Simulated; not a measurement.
# RbH (model cell, started as NiAs type): phonon inputs changed, part 2 of 2

Wanted: the effect of changed and faulty phonon settings on RbH (model cell, started as NiAs type).

DFT PBEsol, scalar-relativistic, plane waves, PAW.

So far. Step 2 (Zone-centre response): Before it was imposed, the acoustic sum rule was missed by 2.6e-4 eV/Å² and the charge sum rule by 6.4e-4 e. Small misses are needed for a sound result but don't prove that mesh and cutoff are converged. The lowest optical mode is real, 36.1 cm⁻¹. Step 3 (Phonons on a q mesh): Symmetry leaves 2 wavevectors to solve. The lowest mode among them, the acoustic zeros apart, lies at Γ and is real, 36.1 cm⁻¹.

The structure was built from a prototype and need not be the compound's stable phase.

## Step 4: Test: Raman by displacements

The change under test: Raman by displacements. Against the base run the input also has its own field response in place of the typed tensors and a cap on SCF iterations.

File input.yaml:

```yaml
crystal:
  lattice:
    - [4.071905988, 0.0, 0.0]
    - [-2.035952994, 3.5263740275, 0.0]
    - [0.0, 0.0, 7.2361707395]
  atoms:
    - { symbol: Rb, position: [0.0, 0.0, 0.0] }
    - { symbol: Rb, position: [0.0, 0.0, 0.5] }
    - { symbol: H, position: [0.3333333333, 0.6666666667, 0.25] }
    - { symbol: H, position: [0.6666666667, 0.3333333333, 0.75] }
kpoints:
  mp_grid: { grid: [6, 6, 4] }
hamiltonian:
  xc: pbesol
scf:
  occupations: { method: fixed }
  max_iter: 80
output:
  eigenvalues: true
phonons:
  method: fd
  dielectric: true
  rigid_motions: translations
  supercell: [1, 1, 1]
  raman: true
```

The run is started by

```sh
$ dft run input.yaml --threads 4 --pin off --max-ram 7168MiB --backend cpu --events-out ev --progress --plain --runs-dir out
```

Numbers of over 12 decimals in the logs are rounded to 6 here.

What it wrote:

```text
Error: invalid value for `phonons.raman`: set with method: fd — Raman tensors are formed of the response to a field inside a basis, which finite displacements do not solve; remove raman or use method: dfpt
```

The job ended after 0.02 s (4 threads of AMD EPYC 9R45, shared host; peak memory 0.039 GiB).

The program refused the input before any cycle.

The program's message: “Error: invalid value for `phonons.raman`: set with method: fd — Raman tensors are formed of the response to a field inside a basis, which finite displacements do not solve; remove raman or use method: …”

The fault put into the input: Raman tensors asked of finite displacements.

## Step 5: Test: listed wavevectors

The change under test: listed wavevectors. Wavevectors can be solved one by one, with no interpolation. Against the base run the input also has no typed dielectric and Born tensors.

Changes to input.yaml since step 4:

```diff
@@ -16,3 +16,2 @@
   occupations: { method: fixed }
-  max_iter: 80
 output:
@@ -20,6 +19,3 @@
 phonons:
-  method: fd
-  dielectric: true
-  rigid_motions: translations
-  supercell: [1, 1, 1]
-  raman: true
+  method: dfpt
+  qpoints: [[0.5, 0, 0], [0.5, 0.5, 0], [0.25, 0, 0]]
```

What it wrote:

```text
Warning: the 6x6x4 k mesh does not hold 1 of the 3 requested q, among them q = (0.25, 0, 0) of phonons.qpoints (the mesh's divisions times q: (1.5, 0, 0)), which it misses. Where each spin channel of the converged state fills one whole number of bands, its own, at every k and k + q (a gapped crystal under scf.occupations.method: fixed, without spin polarisation, is such a state), the run solves such a q all the same, [...]
[...]
Crystal: 4 atoms, lattice volume = 103.905 Å³
Basis set: ecut = 420 eV (smoothed over ±3.0 %; plane waves to 437.0 eV, density to 1747.9 eV), 2107 PW (Γ), exchange–correlation on 60×60×100 points (8 copies of the dense FFT grid, shifted against one another)
Bands: 14, of which v1, the nominal top of the filled ones, is band 10 counted from 1 (9 counted from 0)
Symmetry: 24 space group operations
k-points: 21 of 144
[...]
SCF iter   1: F=—  HF=-6465.826298 eV  |F-HF|=—  |Δ(HF+E_count)|=         —  Δρ=4.70e-3  dr2=2.37e-2  ethr=1.77e-3  ⟨swp⟩=5.3  Hψ=1497  notcnv=0  defer=39
[...]
SCF iter   8: F=-6465.819218 eV  HF=-6465.819218 eV  |F-HF|=9.09e-13  |Δ(HF+E_count)|=  9.82e-11  Δρ=3.99e-8  dr2=9.61e-13  ethr=1.00e-12  ⟨swp⟩=9.0  Hψ=1955  notcnv=0
SCF 1 converged in 8 iterations: F = -6465.819218 eV  dr2 = 9.61e-13
[...]
phonons.qpoints, q = [0.25, 0, 0]: solved on the whole k mesh, with every displacement of the atoms that it solves, because it does not carry the k mesh onto itself
[...]
SCF converged after 8 iterations
Free energy (F): -6465.819218 eV
[...]
Internal energy: -6465.819218 eV  (E = F + TS)
E sigma→0 (E₀):  -6465.819218 eV
Fermi energy:    2.526670 eV
[...]
--- Band table (eV; the first three rows and the last of 21) ---
  k-point 0: bands = [... 6 lower, -7.5298, -7.4248, 0.4605, 2.3272, 5.3027, 7.5492, 8.8873, 8.8873]
  k-point 1: bands = [... 6 lower, -7.5444, -7.5444, 0.6841, 1.9486, 5.8121, 7.4959, 9.0169, 9.0169]
  k-point 2: bands = [... 6 lower, -7.5793, -7.5793, 1.2559, 1.2559, 6.8111, 6.8111, 9.3718, 9.3718]
  k-point 20: bands = [... 6 lower, -7.8089, -7.8089, 2.1722, 2.1722, 6.4826, 6.4826, 8.5779, 8.5779]
--- Phonons (DFPT): 2 translations of the crystal for the acoustic sum rule + reference (Σ response iterations 6, closed at dr2 ≤ 1.3e-15 eV/Å²) ---
  ASR residual per site (eV/Å²): 3.26e-5 3.26e-5 1.14e-5 1.14e-5
  list q = 0 in phonons.qpoints for the zone centre's modes and force constants
--- Phonons (arbitrary-q DFPT): 3 explicit q-points ---
  q = [0.5, 0, 0] (4 solved perturbations in 222 linear systems a pass and spin channel, the states on 76 of 144 k-point pairs; hermiticity 1.67e-7, symmetrization 1.57e-10): 40.06 44.21 46.79 76.44 88.13 93.32 460.49 488.85 509.42 539.69 565.31 700.15
[...]
q = [0.25, 0, 0] (6 solved perturbations on 144 of 144 k-point pairs, because it does not carry the k mesh onto itself; hermiticity 1.38e-7, symmetrization 1.17e-7): 30.54 32.82 41.87 62.14 63.06 99.33 442.94 476.83 479.14 523.69 649.76 708.40
[...]
```

Wall time 22 s (4 threads); peak memory 0.89 GiB.

Numbers from this step:

| Quantity | Value |
| --- | --- |
| sum-rule residual before enforcement | 3.26e-5 eV/Å² |

Frequencies (cm⁻¹) solved at each listed wavevector; negative means imaginary. Points related by symmetry give equal rows. Frequencies by wavevector, by row:

| q in reciprocal lattice units | mode 1 | mode 2 | mode 3 | mode 4 | mode 10 | mode 11 | mode 12 |
| --- | --- | --- | --- | --- | --- | --- | --- |
| 0.5 0 0 | 40.1 | 44.2 | 46.8 | 76.4 | 539.7 | 565.3 | 700.1 |
| 0.5 0.5 0 | 40.1 | 44.2 | 46.8 | 76.4 | 539.7 | 565.3 | 700.1 |
| 0.25 0 0 | 30.5 | 32.8 | 41.9 | 62.1 | 523.7 | 649.8 | 708.4 |

Solved one by one, the lowest modes are 40.1 cm⁻¹ at q = (0.5, 0, 0), 40.1 cm⁻¹ at q = (0.5, 0.5, 0) and 30.5 cm⁻¹ at q = (0.25, 0, 0).

## Step 6: Test: spin polarisation on

The change under test: spin polarisation on. A non-magnetic cell should fall back to the same result. Against the base run the input also has no typed dielectric and Born tensors, no q mesh and Gaussian smearing of 0.05 eV.

Changes to input.yaml since step 5:

```diff
@@ -6,3 +6,3 @@
   atoms:
-    - { symbol: Rb, position: [0.0, 0.0, 0.0] }
+    - { symbol: Rb, position: [0.0, 0.0, 0.0], spin: 1.0 }
     - { symbol: Rb, position: [0.0, 0.0, 0.5] }
@@ -15,7 +15,9 @@
 scf:
-  occupations: { method: fixed }
+  occupations: { method: gaussian, width: 0.05 }
 output:
   eigenvalues: true
+  populations: true
+magnetization:
+  spin_polarized: true
 phonons:
   method: dfpt
-  qpoints: [[0.5, 0, 0], [0.5, 0.5, 0], [0.25, 0, 0]]
```

What it wrote:

```text
[...]
Crystal: 4 atoms, lattice volume = 103.905 Å³
Basis set: ecut = 420 eV, 2005 PW (Γ), exchange–correlation on 60×60×100 points (8 copies of the dense FFT grid, shifted against one another)
Bands: 15, of which v1, the nominal top of the filled ones, is band 10 counted from 1 (9 counted from 0)
Symmetry: 12 space group operations
[...]
k-points: 24 of 144
[...]
Starting moments: Σ|m| = 1 μB on 1 of 4 sites
[...]
SCF 1 converged in 12 iterations: F = -6465.819239 eV  dr2 = 8.94e-12
[...]
Bands: 14, of which v1, the nominal top of the filled ones, is band 10 counted from 1 (9 counted from 0)
Symmetry: 24 space group operations
k-points: 47 of 144 (irreducible under 2 space group operations, time reversal used)
[...]
Stability of the state it starts from, as read at its close in the collinear treatment: not read negative (Ritz values of 1 − χ₀K, real part plus size of imaginary part, from 0.80 to 0.84, by its mixing steps under the symmetry group of the SCF that read it); its run was given moments
iter 1 solved again at ethr=9.52e-8 eV; its pass at ethr=3.10e-3 eV (dr2=1.90e-5 eV) is discarded
SCF iter   1: F=—  HF=-6465.819235 eV  |F-HF|=—  |Δ(HF+E_count)|=         —  Δρ=1.86e-7 (↑1.86e-7 ↓1.86e-7)  dr2=8.26e-11  dr2_m=0.00e0  M=0.000 μB ∫|m|=0.000 μB  β_m=0.30  ethr=9.52e-8  ⟨swp⟩=4.1  Hψ=6521  notcnv=0
eigensolver tolerance schedule: the retry pair's looser diagonalisation over-reported the residual by 230424.65 of it (diagonalisation noise at an unbounded share of the residual, at the tolerance the schedule requests for it); recorded, not acted on — ethr = c·dr2/N_el stays at c = 1.0e-1
[...]
spin=Collinear: Resta preconditioning applied to the charge; magnetization (m = ρ↑ − ρ↓) channel mixes plain (no charge-response kernel on spin).
SCF iter   2: F=—  HF=-6465.819239 eV  |F-HF|=—  |Δ(HF+E_count)|=   4.04e-6  Δρ=5.71e-8 (↑5.71e-8 ↓5.71e-8)  dr2=1.20e-11  dr2_m=0.00e0  M=0.000 μB ∫|m|=0.000 μB  β_m=0.27  ethr=1.00e-12  ⟨swp⟩=3.8  Hψ=1681  notcnv=0
SCF iter   3: F=-6465.819239 eV  HF=-6465.819239 eV  |F-HF|=1.82e-12  |Δ(HF+E_count)|=  9.09e-13  Δρ=4.28e-8 (↑4.28e-8 ↓4.28e-8)  dr2=7.22e-12  dr2_m=0.00e0  M=0.000 μB ∫|m|=0.000 μB  ethr=1.00e-12  ⟨swp⟩=6.9  Hψ=3347  notcnv=0
SCF 2 converged in 3 iterations: F = -6465.819239 eV  dr2 = 7.22e-12
[...]
SCF converged after 3 iterations
Magnetization: 0.0000 μB (10.0000 up, 10.0000 down)
Absolute magnetization: 0.0000 μB (∫|ρ↑−ρ↓|)
[...]
Per-site moments (μB) at R_I (Å): [(0.0, 1.223634), (0.0, 1.223634), (0.0, 1.223634), (0.0, 1.223634)]
Free energy (F): -6465.819239 eV
[...]
Internal energy: -6465.819239 eV  (E = F + TS)
E sigma→0 (E₀):  -6465.819239 eV
Fermi energy:    3.893432 eV
[...]
--- Band table (eV; the first three rows and the last of 94) ---
  k-point 0 ↑: bands = [... 6 lower, -7.5298, -7.4248, 0.4605, 2.3272, 5.3027, 7.5492, 8.8873, 8.8873]
  k-point 1 ↑: bands = [... 6 lower, -7.5444, -7.5444, 0.6841, 1.9486, 5.8121, 7.4959, 9.0169, 9.0169]
  k-point 2 ↑: bands = [... 6 lower, -7.5793, -7.5793, 1.2559, 1.2559, 6.8110, 6.8110, 9.3718, 9.3718]
  k-point 46 ↓: bands = [... 6 lower, -7.7284, -7.5048, 1.8992, 2.2215, 5.9840, 6.7317, 7.9471, 8.1377]
[...]
ASR residual: 1.963e-4 → 0.000e0 eV/Å²; symmetrization residual: 2.257e-7 eV/Å²
  ASR residual per site (eV/Å²): 1.96e-4 1.96e-4 3.75e-5 3.75e-5
[...]
non-analytic LO–TO correction: not included (Born effective charges unavailable; polar crystals: no LO–TO splitting at Γ)
--- Löwdin populations: 4 sites ---
  site symbol       q [e]    m [muB]
     0     Rb      8.3576     0.0000
     1     Rb      8.3576     0.0000
     2      H      1.5840     0.0000
     3      H      1.5840     0.0000
  spilling = 0.005839 (of n_electrons = 20.000000)
```

Wall time 8.4 s (4 threads); peak memory 0.7 GiB.

This step gave:

* gap by spin: 2.734, 2.734 eV
* sum-rule residual before enforcement: 1.96e-4 eV/Å²

Without the LO-TO term. Patterns of degenerate modes are one choice out of their space. The modes at Γ (shares of kinetic energy by element, %):

| mode | frequency (cm⁻¹) | symmetry | Rb % | H % |
| --- | --- | --- | --- | --- |
| 1 | 0.0 | acoustic | 99 | 1 |
| 2 | 0.0 | acoustic | 99 | 1 |
| 3 | 0.0 | acoustic | 99 | 1 |
| 4 | 36.1 | E2u | 100 | 0 |
| 5 | 36.1 | E2u | 100 | 0 |
| 6 | 107.0 | B2u | 100 | 0 |
| 7 | 412.8 | E1u | 1 | 99 |
| 8 | 412.8 | E1u | 1 | 99 |
| 9 | 451.7 | A2u | 1 | 99 |
| 10 | 472.9 | E2g | 0 | 100 |
| 11 | 472.9 | E2g | 0 | 100 |
| 12 | 737.9 | B1g | 0 | 100 |

With spin polarisation on the modes at Γ move by less than 0.1 cm⁻¹.

## Step 7: Results

```
highest optical mode at the zone centre (no LO-TO term), base                 : 738 cm⁻¹
lowest optical zone-centre mode, base                                         : 36.1 cm⁻¹
highest optical mode at the zone centre (no LO-TO term), spin polarisation on : 738 cm⁻¹
lowest optical zone-centre mode, spin polarisation on                         : 36.1 cm⁻¹
```

**Reading.** With Raman by displacements the run was refused at the start: Raman tensors asked of finite displacements. Solved one by one, the lowest modes are 40.1 cm⁻¹ at q = (0.5, 0, 0), 40.1 cm⁻¹ at q = (0.5, 0.5, 0) and 30.5 cm⁻¹ at q = (0.25, 0, 0). With spin polarisation on the modes at Γ move by less than 0.1 cm⁻¹. The q mesh is too sparse to interpolate, so only the solved wavevectors are given. The program warns that the interpolation holds no quadrupole term, so branches close to Γ can be off in this crystal. The starting cell was built on a prototype and not taken from a measurement, so the phase need not exist. These are harmonic frequencies at zero temperature: anharmonic shifts, linewidths and thermal expansion are left out.

[Logs are printed without paths, hosts, clocks, repeated set-up lines and the standing remarks that a program may print on its own settings, such as how far it seeks lower states.]

[Hosts, paths, dates, database ids (printed as entryN), source tags and the programs' standing remarks are cut or masked in the printed files.]
